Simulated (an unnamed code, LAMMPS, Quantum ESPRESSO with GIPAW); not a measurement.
# Melt-quench, DFT and GIPAW on a model thiophosphate glass

Aim: build a small model, relax it by DFT, and compute the NMR parameters of every atom, sorted by its surroundings. The system is a thiophosphate glass of 26 atoms, P4Li8S14.

## 1. Melt and quench

A disordered network takes many picoseconds of dynamics to form, which is cheap only with a classical potential.

2 P2O5 and 4 Li2O are placed at random in a cube, melted at 3000 K and cooled at 20 K/ps under a pair potential with partial charges, then annealed from 600 K and put through a short minimisation. The parameters are a working set for making starting structures, not a validated force field for this composition.

File glass.data:

```
glass

26 atoms
3 atom types

0 6.5108 xlo xhi
0 6.5108 ylo yhi
0 6.5108 zlo zhi

Masses

1 30.974 # P
2 6.940 # Li
3 15.999 # O

Atoms # charge

1 1 3.0000 6.2983 0.3047 2.7592
2 1 3.0000 3.2203 3.7303 5.5081
3 1 3.0000 2.5284 6.3182 3.1373
4 1 3.0000 5.8651 3.0467 4.5422
5 2 0.6000 0.7239 4.6024 4.4137
6 2 0.6000 2.8452 1.1257 0.3788
7 2 0.6000 2.0937 4.0339 2.2552
8 2 0.6000 1.0017 4.6780 0.4468
9 2 0.6000 4.8859 4.2324 1.8871
10 2 0.6000 5.4000 4.6393 3.9050
11 2 0.6000 3.4451 5.3109 0.4895
12 2 0.6000 1.3152 1.5458 2.5251
13 3 -1.2000 3.5174 2.9820 3.7986
14 3 -1.2000 1.6149 2.3508 4.4315
15 3 -1.2000 3.0187 2.6057 1.7336
16 3 -1.2000 5.9149 5.9532 6.0408
17 3 -1.2000 0.2090 1.3105 5.8514
18 3 -1.2000 4.2086 0.7534 3.9871
19 3 -1.2000 1.0776 6.0628 1.6915
20 3 -1.2000 2.9826 5.4006 4.7210
21 3 -1.2000 5.1810 1.9293 2.5735
22 3 -1.2000 0.8749 6.4323 4.8651
23 3 -1.2000 5.7245 4.1627 6.4535
24 3 -1.2000 4.3223 0.4112 1.4630
25 3 -1.2000 4.7656 2.2615 0.6746
26 3 -1.2000 2.0241 2.7056 6.5030
```

File in.glass:

```
units metal
atom_style charge
boundary p p p
read_data glass.data
pair_style hybrid/overlay coul/dsf 0.25 8.0 pedone 5.5
pair_coeff * * coul/dsf
pair_coeff 1 1 pedone 0 1 1 20 # P-P
pair_coeff 1 2 pedone 0 1 1 20 # P-Li
pair_coeff 1 3 pedone 0.831326 2.585833 1.80079 1 # P-O
pair_coeff 2 2 pedone 0 1 1 20 # Li-Li
pair_coeff 2 3 pedone 0.001114 3.429506 2.68136 1 # Li-O
pair_coeff 3 3 pedone 0.042395 1.379316 3.618701 22 # O-O
neigh_modify every 1 delay 0 check yes one 4000
minimize 1e-6 1e-6 300 3000
reset_timestep 0
timestep 0.001
velocity all create 3000 165 mom yes rot yes
thermo_style custom step temp pe press vol density
thermo 5000
fix 1 all nvt temp 3000 3000 0.1
run 20000
unfix 1
timestep 0.002
thermo 5625
dump 1 all custom 13500 quench.dump id type xs ys zs
dump_modify 1 sort id
fix 2 all nvt temp 3000 300 0.1
run 67500
unfix 2
undump 1
thermo 2500
fix 3 all npt temp 600 300 0.1 iso 1.0 1.0 1.0
run 15000
unfix 3
fix 4 all box/relax iso 0.0
minimize 1e-10 1e-8 2000 20000
write_dump all custom final.dump id type xs ys zs modify sort id
```

Command:

```
> lmp -in in.glass -log none -nocite
```

Numbers of over 12 decimals in the logs are rounded to 6 here.

What it wrote:

```text
LAMMPS
  orthogonal box = (0 0 0) to (6.5108 6.5108 6.5108)
  26 atoms
   Step          Temp          E_pair         E_mol          TotEng         Press
         0   0             -188.1636       0             -188.1636       197558.78
       121   0             -367.37325      0             -367.37325      83892.441
121 steps with 26 atoms
Minimization stats:
  Stopping criterion = linesearch alpha is zero
  Energy initial, next-to-last, final =
     -188.163602402579  -367.373246594993  -367.373246594993
   Step          Temp          PotEng         Press          Volume        Density
         0   3000          -367.37325      121410.64      275.99618      2.4270797
      5000   3340.516      -358.92666      218245.89      275.99618      2.4270797
     10000   2054.6329     -359.26264      142546.09      275.99618      2.4270797
     15000   3658.7281     -360.6795       163493.32      275.99618      2.4270797
     20000   2503.3274     -362.3628       116293.37      275.99618      2.4270797
20000 steps with 26 atoms
   Step          Temp          PotEng         Press          Volume        Density
     20000   2503.3274     -362.3628       116293.37      275.99618      2.4270797
     22500   3798.6975     -360.24607      101924         275.99618      2.4270797
     28125   3196.3651     -361.25919      135413.66      275.99618      2.4270797
     33750   2374.3182     -363.27228      132153.23      275.99618      2.4270797
     39375   2810.152      -361.38173      131577.48      275.99618      2.4270797
     45000   1308.5892     -364.63107      83490.171      275.99618      2.4270797
     50625   1737.772      -365.53672      142698.86      275.99618      2.4270797
     56250   1517.4511     -363.88859      107682.33      275.99618      2.4270797
     61875   1073.4615     -366.65548      85987.259      275.99618      2.4270797
     67500   923.92403     -366.9022       78329.728      275.99618      2.4270797
     73125   768.55579     -367.3511       77289.098      275.99618      2.4270797
     78750   725.78725     -369.5265       90517.534      275.99618      2.4270797
     84375   377.21601     -369.88662      79028.369      275.99618      2.4270797
     87500   240.04049     -370.13581      74349.356      275.99618      2.4270797
67500 steps with 26 atoms
   Step          Temp          PotEng         Press          Volume        Density
     87500   240.04049     -370.13581      74349.356      275.99618      2.4270797
     90000   525.14667     -369.82682      42422.94       299.99595      2.2329125
     92500   482.07993     -370.34091      22596.724      316.38735      2.1172298
     95000   469.88779     -370.14763      5958.9767      334.65899      2.0016337
     97500   369.62066     -370.46483     -43755.999      333.69841      2.0073956
    100000   355.80159     -370.79179     -24419.853      333.61915      2.0078725
    102500   264.62001     -370.60044     -15381.56       317.49407      2.1098496
15000 steps with 26 atoms
WARNING: Energy due to 1 extra global DOFs will be included in minimizer energies
   Step          Temp          PotEng         Press          Volume        Density
    102500   264.62001     -370.60044     -15381.56       317.49407      2.1098496
    102549   264.62001     -371.18195      9461.9992      315.35714      2.1241463
49 steps with 26 atoms
Minimization stats:
  Stopping criterion = linesearch alpha is zero
  Energy initial, next-to-last, final =
      -370.60043887698  -371.181951300853  -371.181951300853
```

After the quench: O replaced by S; the volume is scaled by 1.85.

## 2. Relaxing the model

Shieldings move by ppm for hundredths of an ångström, so the atoms must first be relaxed by DFT. Cell and atoms are free. D3 dispersion is added for the weak contacts.

This step: DFT, PBE-D3(BJ), plane waves, PAW, scalar-relativistic, relaxation; PAW set soft_1 (unnamed code).

File input.yaml:

```yaml
crystal:
  lattice:
    - [8.3558660172, 0.0, 0.0]
    - [0.0, 8.3558660172, 0.0]
    - [0.0, 0.0, 8.3558660172]
  atoms:
    - { symbol: P, position: [0.841021, 0.276403, 0.66329] }
    - { symbol: P, position: [0.379281, 0.942023, 0.85667] }
    - { symbol: P, position: [0.22459, 0.258569, 0.137925] }
    - { symbol: P, position: [0.402506, 0.573045, 0.407129] }
    - { symbol: Li, position: [0.792914, 0.189494, 0.187235] }
    - { symbol: Li, position: [0.575421, 0.979657, 0.443653] }
    - { symbol: Li, position: [0.083222, 0.683466, 0.10456] }
    - { symbol: Li, position: [0.132441, 0.947915, 0.501268] }
    - { symbol: Li, position: [0.865562, 0.656593, 0.409768] }
    - { symbol: Li, position: [0.140717, 0.557407, 0.770951] }
    - { symbol: Li, position: [0.556066, 0.520003, 0.871383] }
    - { symbol: Li, position: [0.846894, 0.881671, 0.834176] }
    - { symbol: S, position: [0.200796, 0.808827, 0.889936] }
    - { symbol: S, position: [0.734852, 0.299192, 0.861172] }
    - { symbol: S, position: [0.39609, 0.522852, 0.622682] }
    - { symbol: S, position: [0.718899, 0.220392, 0.482256] }
    - { symbol: S, position: [0.569602, 0.833379, 0.900365] }
    - { symbol: S, position: [0.228456, 0.703897, 0.354449] }
    - { symbol: S, position: [0.341796, 0.118065, 0.003664] }
    - { symbol: S, position: [0.117743, 0.414393, 0.02839] }
    - { symbol: S, position: [0.99104, 0.116075, 0.702977] }
    - { symbol: S, position: [0.079757, 0.133146, 0.249385] }
    - { symbol: S, position: [0.393809, 0.013321, 0.650406] }
    - { symbol: S, position: [0.58686, 0.691153, 0.365846] }
    - { symbol: S, position: [0.367212, 0.384736, 0.271343] }
    - { symbol: S, position: [0.931262, 0.469756, 0.602936] }
  symmetry: { detect: false }
kpoints:
  mp_grid: { grid: [2, 2, 2] }
scf:
  occupations: { method: fermi_dirac, width: 0.05 }
hamiltonian:
  xc: pbe
  dispersion: d3bj
  pseudopotentials: { kind: paw, paw: { folder: soft_1 } }
output:
  forces: true
  stress: true
relax:
  f_tol: 0.04
  max_steps: 160
  escape_saddle: false
  cell: { stress_tol: 0.4, fix: [] }
```

Command:

```
> dft run input.yaml --threads 4 --pin off --max-ram 14336MiB --backend cpu --events-out ev --progress --plain --runs-dir out
```

What it wrote:

```text
Engine: dft, aarch64-unknown-linux-gnu
Pseudopotentials: kind: paw
Pseudopotential: P, paw, valence charge 5, recommended cutoff 420 eV (normal), soft_1/P.paw
Pseudopotential: Li, paw, valence charge 3, recommended cutoff 420 eV (normal), soft_1/Li.paw
Pseudopotential: S, paw, valence charge 6, recommended cutoff 420 eV (normal), soft_1/S.paw
Functional definition: PBE
  parameter kappa = 0.804
  parameter beta = 0.066725
  exchange = pbe_x(kappa = kappa, mu = beta*pi^2/3)
  correlation = pbe_c(beta = beta)
Crystal: 26 atoms, lattice volume = 583.411 Å³
Basis set: ecut = 420 eV, 11363 PW (Γ), exchange–correlation on 120×120×120 points (8 copies of the dense FFT grid, shifted against one another)
Bands: 90, of which v1, the nominal top of the filled ones, is band 64 counted from 1 (63 counted from 0)
Symmetry: 1 space group operations
k-points: 8
Non-local potential: P, projectors of the file, l = 0: 2, l = 1: 2, l = 2: 1
Non-local potential: Li, projectors of the file, l = 0: 3, l = 1: 2, l = 2: 1
Non-local potential: S, projectors of the file, l = 0: 2, l = 1: 2, l = 2: 1
PAW form: soft (Blöchl's): semilocal exchange-correlation on the pseudo side does not see the compensation charge
PAW one-centre angular grid: P, 110 points (default); XC on 64 Gauss nodes
PAW one-centre angular grid: Li, 110 points (default); XC on 96 Gauss nodes
PAW one-centre angular grid: S, 110 points (default); XC on 64 Gauss nodes
Initial density: superposition of atomic densities (chi_scale 0.1, normalization cell, long waves kept (reshape's long-wave potential 0.33 eV rms))
Initial wavefunctions: pseudopotential atomic-orbital guess
Functional: x = pbe(κ = 0.804, μ = 0.219515), c = pbe(β = 0.066725)
SCF iter   1: F=—  HF=-17305.556169 eV  |F-HF|=—  |Δ(HF+E_count)|=         —  Δρ=4.35e-2  dr2=1.70e1  ethr=3.10e-3  ⟨swp⟩=9.6  Hψ=4538  notcnv=0  defer=90
preconditioner: auto → Resta (q_TF=auto, 2.119 Å⁻¹)  ε∞=3.6  [insulator: Δε(μ)=1.208 eV  Ē_g=9.796 eV  σ=0.050 eV  W_gap=1.00  n_scr=80 (ndim 8)  ℏωp=15.7 eV  f_vac=0.001  D(μ)=0.00/eV (n_scr^D=0)  ε∞_Penn≈3.6]
SCF iter   2: F=—  HF=-17301.380796 eV  |F-HF|=—  |Δ(HF+E_count)|=    4.18e0  Δρ=2.14e-2  dr2=3.03e0  ethr=3.10e-3  ⟨swp⟩=4.2  Hψ=1440  notcnv=0  defer=153
SCF iter   3: F=—  HF=-17300.703744 eV  |F-HF|=—  |Δ(HF+E_count)|=   6.77e-1  Δρ=5.73e-3  dr2=3.29e-1  ethr=2.37e-3  ⟨swp⟩=3.1  Hψ=1070  notcnv=0  defer=153
SCF iter   4: F=—  HF=-17300.719432 eV  |F-HF|=—  |Δ(HF+E_count)|=   1.57e-2  Δρ=1.56e-3  dr2=3.97e-2  ethr=2.57e-4  ⟨swp⟩=3.6  Hψ=1163  notcnv=0  defer=162
SCF iter   5: F=—  HF=-17300.741530 eV  |F-HF|=—  |Δ(HF+E_count)|=   2.21e-2  Δρ=6.15e-4  dr2=4.36e-3  ethr=3.10e-5  ⟨swp⟩=2.1  Hψ=964  notcnv=0  defer=162
SCF iter   6: F=—  HF=-17300.747701 eV  |F-HF|=—  |Δ(HF+E_count)|=   6.17e-3  Δρ=2.34e-4  dr2=7.36e-4  ethr=3.40e-6  ⟨swp⟩=2.1  Hψ=1034  notcnv=0  defer=162
SCF iter   7: F=—  HF=-17300.748163 eV  |F-HF|=—  |Δ(HF+E_count)|=   4.62e-4  Δρ=7.91e-5  dr2=1.06e-4  ethr=5.75e-7  ⟨swp⟩=2.1  Hψ=1007  notcnv=0  defer=162
SCF iter   8: F=—  HF=-17300.748282 eV  |F-HF|=—  |Δ(HF+E_count)|=   1.19e-4  Δρ=3.03e-5  dr2=1.36e-5  ethr=8.25e-8  ⟨swp⟩=2.9  Hψ=1192  notcnv=0  defer=162
SCF iter   9: F=—  HF=-17300.748300 eV  |F-HF|=—  |Δ(HF+E_count)|=   1.88e-5  Δρ=1.15e-5  dr2=2.19e-6  ethr=1.06e-8  ⟨swp⟩=2.2  Hψ=1148  notcnv=0  defer=162
SCF iter  10: F=—  HF=-17300.748302 eV  |F-HF|=—  |Δ(HF+E_count)|=   1.44e-6  Δρ=4.22e-6  dr2=2.99e-7  ethr=1.71e-9  ⟨swp⟩=2.0  Hψ=927  notcnv=0  defer=162
SCF iter  11: F=-17300.748302 eV  HF=-17300.748302 eV  |F-HF|=3.86e-8  |Δ(HF+E_count)|=   2.85e-7  Δρ=1.52e-6  dr2=3.30e-8  ethr=7.81e-11  ⟨swp⟩=6.0  Hψ=2861  notcnv=0
SCF 1 converged in 11 iterations: F = -17300.748302 eV  dr2 = 3.30e-8
[... from here on, the SCF cycles and remarks between the steps are left out, and one step in 2 is shown ...]
[...]
SCF converged after 5 iterations
Free energy (F): -17314.786820 eV
Harris-Foulkes:  -17314.786820 eV  (|F-HF|=4.07e-9)
Internal energy: -17314.786820 eV  (E = F + TS)
E sigma→0 (E₀):  -17314.786820 eV
Fermi energy:    4.057746 eV
--- Per-component energies (eV) ---
  E_band       = -966.922008
  E_kinetic    = 1910.477267
  E_local      = -4604.441514  (includes V_loc(G=0)·N_el)
  E_nonlocal   = 450.513067
  E_hartree    = 1544.000537
  E_xc         = -1616.813902
  E_vxc        = -1505.391886  (∫ρ·V_xc dr)
  E_paw        = -10944.133390  (= ΣΔE_a)
  E_vpaw       = -306.082557  (= ΣTr[D̂ρ^β])
  E_aug_tail   = 0.002058  (compensation charges beyond the density's cutoff)
  E_ewald      = -4048.079550
  E_disp       = -6.311393  (pairwise vdW)
  E_smearing   = -0.000000  (= −TS)
  E_closure    = 0.000000  (closes the sum)
  Σ components = -17314.786820   (vs F -17314.786820, Δ=0.00e0)
--- Forces (eV/Å), atoms counted from 1 ---
  atom   1  P      0.02316271     0.00672578     0.00604204
  atom   2  P      0.00247893    -0.00153874     0.00554511
  atom   3  P     -0.00924634     0.00413183     0.00637678
  atom   4  P     -0.00549789    -0.02009349    -0.00840755
  atom   5  Li    -0.00879644     0.00653076    -0.00874316
  atom   6  Li    -0.00345748     0.00351186     0.00027995
  atom   7  Li     0.01234688     0.00273692    -0.00510841
  atom   8  Li    -0.00810455    -0.00163769     0.00267959
  atom   9  Li     0.00062007     0.00249200    -0.00318776
  atom  10  Li    -0.00521380     0.00164536    -0.00108851
  atom  11  Li     0.00004445     0.00682484    -0.00011826
  atom  12  Li     0.01117793    -0.00565714    -0.00386175
  atom  13  S     -0.00932656    -0.01427582     0.00476534
  atom  14  S      0.00104971    -0.00581174    -0.00432044
[...]
atom  22  S     -0.00045744    -0.00667125     0.00231423
  atom  23  S      0.01032213     0.00753415     0.00827692
  atom  24  S      0.00241832    -0.00407748     0.00127732
  atom  25  S      0.00342982     0.02866748     0.01117798
  atom  26  S     -0.00507542    -0.01352015    -0.00544890
  max |Σ_I F_I| component: 1.01e-5 eV/Å
--- Stress (GPa, compression-positive) ---
       -0.004000      -0.025032       0.012268
       -0.025037       0.008380      -0.085057
        0.012267      -0.085057       0.122404
  P = ⅓ Tr σ = 0.0423 GPa (0.423 kbar)
--- Relaxed structure (54 steps of the walk, 52 accepted, 1 SCFs on fresh bases) ---
  F+E_penalty+E_count = -17314.78682024 eV   max|allowed force component| = 2.867e-2 eV/Å   (the final SCF, on the basis selected at the relaxed cell)
  cell:  # Å, volume = 548.5686 Å³
    - [7.227554, -0.505546, 0.250273]
    - [-0.505546, 8.374167, -0.718713]
    - [0.250273, -0.718713, 9.169609]
  atoms:
    - { symbol: P, position: [0.783228, 0.317378, 0.651819] }
    - { symbol: P, position: [0.348819, 0.941566, 0.913983] }
    - { symbol: P, position: [0.182082, 0.282935, 0.133789] }
    - { symbol: P, position: [0.373272, 0.584566, 0.411801] }
    - { symbol: Li, position: [0.921295, 0.350231, -0.062321] }
    - { symbol: Li, position: [0.541370, 0.915135, 0.479036] }
    - { symbol: Li, position: [0.397664, 0.705911, 0.139338] }
    - { symbol: Li, position: [0.143630, 0.751553, 0.665379] }
    - { symbol: Li, position: [0.792338, 0.393983, 0.341455] }
    - { symbol: Li, position: [0.327183, 0.304458, 0.719746] }
    - { symbol: Li, position: [0.655700, 0.626551, 0.756862] }
    - { symbol: Li, position: [0.880392, 1.002239, 0.891155] }
    - { symbol: S, position: [0.101266, 0.805998, 0.942117] }
    - { symbol: S, position: [0.633991, 0.376681, 0.848117] }
    - { symbol: S, position: [0.378130, 0.574529, 0.630470] }
    - { symbol: S, position: [0.619898, 0.202449, 0.481311] }
    - { symbol: S, position: [0.579497, 0.837612, 0.955329] }
    - { symbol: S, position: [0.227502, 0.764931, 0.379595] }
    - { symbol: S, position: [0.392181, 0.125774, 0.104138] }
    - { symbol: S, position: [0.225076, 0.462444, 0.011849] }
    - { symbol: S, position: [0.983296, 0.178079, 0.693120] }
    - { symbol: S, position: [-0.085098, 0.176324, 0.128580] }
    - { symbol: S, position: [0.367012, 0.016175, 0.717284] }
    - { symbol: S, position: [0.618949, 0.616690, 0.295895] }
    - { symbol: S, position: [0.221251, 0.347301, 0.361724] }
    - { symbol: S, position: [0.888885, 0.533937, 0.582243] }
```

Run time: 5.6 min. Hardware: 4 threads of Arm Neoverse V1, shared host; peak memory 1.5 GiB; 22 min of CPU time.

Step by step (22 of 55):

```csv
step,energy less that of the first step (eV),largest force component (eV/Å),pressure (GPa),volume (Å³)
1,0.0000,5.8732,12.37,583.41
4,-10.2810,0.5527,-0.46,591.69
6,-11.0596,0.2830,-0.20,583.60
9,-11.9265,0.2365,0.01,577.58
11,-12.1742,0.2712,0.05,576.98
14,-12.4173,0.3140,-0.18,578.78
16,-12.6173,0.2605,-0.21,577.27
19,-12.8887,0.2292,-0.11,573.43
22,-13.0303,0.3269,-0.21,574.46
24,-13.0942,0.1934,0.14,570.64
27,-13.2088,0.0951,-0.08,571.02
29,-13.2897,0.1194,-0.06,567.55
32,-13.3999,0.2032,-0.07,562.91
34,-13.5382,0.1614,-0.20,558.75
37,-13.6765,0.2175,0.05,548.53
40,-13.8200,0.1008,-0.01,547.26
42,-13.8635,0.1860,-0.02,545.61
45,-13.9164,0.0886,0.00,547.06
47,-13.9570,0.2490,0.00,547.78
50,-13.9968,0.1629,0.08,545.12
52,-13.9781,0.4965,-0.11,549.84
55*,-14.0385,0.0287,0.04,548.57
```

Relaxation steps marked * repeat the geometry before them on a plane-wave basis chosen anew for their cell, so energy and pressure can jump there. Other such steps can lie between the rows shown. Relaxation steps 44, 52 were tried and not accepted.

```csv
cell as run,before,after,change
a (Å),8.356,7.250,-13.2 %
b (Å),8.356,8.420,+0.8 %
c (Å),8.356,9.201,+10.1 %
α (°),90.00,99.46,+10.5 %
β (°),90.00,86.16,-4.3 %
γ (°),90.00,97.59,+8.4 %
volume (Å³/atom),22.44,21.10,-6.0 %
```

The atoms that moved most (Å, as changes of fractional coordinates times the final cell):

```csv
atom,dx,dy,dz,length
Li5,0.784,1.460,-2.372,2.894
Li10,1.463,-2.176,-0.241,2.633
Li8,0.221,-1.768,1.649,2.428
Li7,2.270,0.004,0.381,2.302
Li9,-0.414,-2.113,-0.456,2.201
S22,-1.244,0.532,-1.180,1.795
Li11,0.638,0.924,-1.102,1.573
S25,-1.013,-0.305,0.819,1.338
```

Final coordinates:

```xyz
26
Lattice="7.2276 -0.5055 0.2503 -0.5055 8.3742 -0.7187 0.2503 -0.7187 9.1696" Properties=species:S:1:pos:R:3 pbc="T T T"
P     5.6635    1.7933    5.9448
P     2.2738    7.0516    7.7914
P     1.2065    2.1811    1.0690
P     2.5054    4.4106    3.4493
Li    6.4661    2.5119   -0.5926
Li    3.5700    7.0455    3.8703
Li    2.5521    5.6102    0.8699
Li    0.8247    5.7428    5.5971
Li    5.6129    2.6533    3.0462
Li    2.3909    1.8669    6.4629
Li    4.6118    4.3714    6.6539
Li    6.0794    7.3074    7.6716
S     0.5602    6.0213    8.0849
S     4.6040    2.2243    7.6648
S     2.6003    4.1669    5.4629
S     4.4985    1.0360    4.4231
S     4.0040    6.0347    8.3030
S     1.3526    6.0178    2.9879
S     2.7970    0.7801    0.9627
S     1.3959    3.7503   -0.1674
S     7.1903    0.4960    6.4737
S    -0.6720    1.4272    1.0310
S     2.8239   -0.5656    6.6574
S     4.2358    4.6387    2.4249
S     1.5141    2.5365    3.1226
S     6.3003    3.6034    5.1777
```

(Continued in part 2 of 3.)

[Banner, clock, file and message-heading lines were taken out of the pw.x and gipaw.x logs.]

[Logs are printed without paths, hosts, clocks, repeated set-up lines and the standing remarks that a program may print on its own settings, such as how far it seeks lower states.]

[Hosts, paths, dates, database ids (printed as entryN), source tags and the programs' standing remarks are cut or masked in the printed files.]

[Where a shifted k mesh is named, it is that of the shielding runs; field gradients and relaxations by the unnamed code can have run on the unshifted mesh.]

[This study's Quantum ESPRESSO runs used a patched development version (8.0dev).]
